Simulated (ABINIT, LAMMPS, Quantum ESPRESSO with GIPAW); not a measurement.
# From 29Si NMR to local structure in Si13H2O27

The model is an amorphous hydroxylated silica of 42 atoms, Si13H2O27, relaxed by DFT. Its 29Si parameters were calculated by GIPAW (PBE, shifts against TMS).

Simulated spectrum: 29Si MAS at 12.5 kHz, 23.5 T (198.9 MHz), lines broadened by 4 ppm; rigid lattice, with dipolar and J couplings left out.

δ (ppm), intensity and a bar:
```
    -69.5       0.00 
    -71.2       0.00 
    -72.9       0.00 
    -74.7       0.00 
    -76.4       0.00 
    -78.1       0.00 
    -79.8       0.01 
    -81.6       0.02 
    -83.3       0.06 ##
    -85.0       0.19 ######
    -86.8       0.32 ##########
    -88.5       0.32 ##########
    -89.1       0.32 ##########
    -90.2       0.30 #########
    -91.9       0.15 #####
    -93.7       0.07 ##
    -95.4       0.11 ###
    -97.1       0.37 ###########
    -98.8       0.72 ######################
   -100.6       0.80 ########################
   -102.3       0.85 ##########################
   -104.0       0.98 #############################
   -104.9       1.00 ##############################
   -105.7       0.96 #############################
   -107.5       0.67 ####################
   -109.2       0.55 ################
   -110.9       0.64 ###################
   -111.3       0.65 ###################
   -112.6       0.56 #################
   -114.4       0.26 ########
   -116.1       0.08 ##
   -117.8       0.03 #
   -119.5       0.02 
   -121.3       0.01 
   -123.0       0.01 
   -124.7       0.01 
   -126.4       0.00 
   -128.2       0.00 
   -129.8       0.00
```

Well-separated maxima, weaker and overlapping ones left out (ppm: height): -89.1: 0.32, -104.9: 1.00, -111.3: 0.65.

| line | δ_iso (ppm) | span on the shift scale (ppm) |
| --- | --- | --- |
| 1 | -86.5 | 25.2 |
| 2 | -89.9 | 44.7 |
| 3 | -98.6 | 14.2 |
| 4 | -99.1 | 28.2 |
| 5 | -100.7 | 12.1 |
| 6 | -103.0 | 38.3 |
| 7 | -103.2 | 9.0 |
| 8 | -105.1 | 20.6 |
| 9 | -105.9 | 24.6 |
| 10 | -106.3 | 21.2 |
| 11 | -109.7 | 14.8 |
| 12 | -111.5 | 10.2 |
| 13 | -112.7 | 9.9 |

Q: Sort the Si atoms by their surroundings.

In the model: Q3: lines 1, 2; Q4: lines 3, 4, 5, 6, 7, 8, 9, 10, 11, 12, 13. The classes stand apart in shift.

| atom | surroundings | further | mean bond (Å) | bridge angle (°) | δ_iso (ppm) |
| --- | --- | --- | --- | --- | --- |
| Si13 | Q3 | next 3 Si | 1.639 | 128 | -86.5 |
| Si2 | Q3 | next 3 Si | 1.636 | 137 | -89.9 |
| Si12 | Q4 | next 4 Si | 1.626 | 138 | -98.6 |
| Si7 | Q4 | next 4 Si | 1.631 | 137 | -99.1 |
| Si8 | Q4 | next 4 Si | 1.640 | 139 | -100.7 |
| Si11 | Q4 | next 4 Si | 1.632 | 142 | -103.0 |
| Si9 | Q4 | next 4 Si | 1.624 | 142 | -103.2 |
| Si3 | Q4 | next 4 Si | 1.630 | 144 | -105.1 |
| Si4 | Q4 | next 4 Si | 1.635 | 146 | -105.9 |
| Si6 | Q4 | next 4 Si | 1.625 | 144 | -106.3 |
| Si1 | Q4 | next 4 Si | 1.629 | 148 | -109.7 |
| Si5 | Q4 | next 4 Si | 1.616 | 153 | -111.5 |
| Si10 | Q4 | next 4 Si | 1.623 | 155 | -112.7 |

The mean 29Si shift falls with the number of bridging anions, by 17 ppm per bridge from Q3 to Q4, the order on which Qn assignments rest, though with so few atoms angles weigh in as well. Over the 11 sites of class Q4, δ_iso falls with the mean bridging angle, by 0.80 ppm for each degree (correlation -0.98). The shares of structural units belong to this one small cell, cooled at 20 K/ps, and are not those of a real glass. The protons were placed by hand on the quenched network, which was not melted with them. The response used a single k-point, (¼, ¼, ¼). In tests on three oxide cells of about 25 atoms that left errors of 1 to 3.5 ppm on Si and Al, under 1 ppm on B, Li and H and 5 to 12 ppm on O (r.m.s., against a shifted 2×2×2 mesh); other nuclei were not tested. Spans missed by up to 10 ppm on Si and Al and by tens of ppm on O, so none are given for anions. The reference line of 29Si has a scatter of 0.98 ppm. gipaw.x counted a few levels as not converged, no more than the empty bands of the run.

Measured cost of this study's runs, whether or not they are used above (PBE, Si13H2O27, 42 atoms, k-mesh 1×1×1, cutoff 50 Ry), all on 8 MPI ranks of Arm Neoverse N1, shared host:

| program | run | wall time |
| --- | --- | --- |
| Quantum ESPRESSO's pw.x | SCF | 6.1 min |
| Quantum ESPRESSO's gipaw.x | NMR shieldings | 27 min |

Each time is that of one step. Some steps read the files of earlier runs, which need not all be listed here.

[Logs are printed without paths, hosts, clocks, repeated set-up lines and the standing remarks that a program may print on its own settings, such as how far it seeks lower states.]

[Hosts, paths, dates, database ids (printed as entryN), source tags and the programs' standing remarks are cut or masked in the printed files.]

[Where a shifted k mesh is named, it is that of the shielding runs; field gradients and relaxations by the unnamed code can have run on the unshifted mesh.]

[This study's Quantum ESPRESSO runs used a patched development version (8.0dev).]
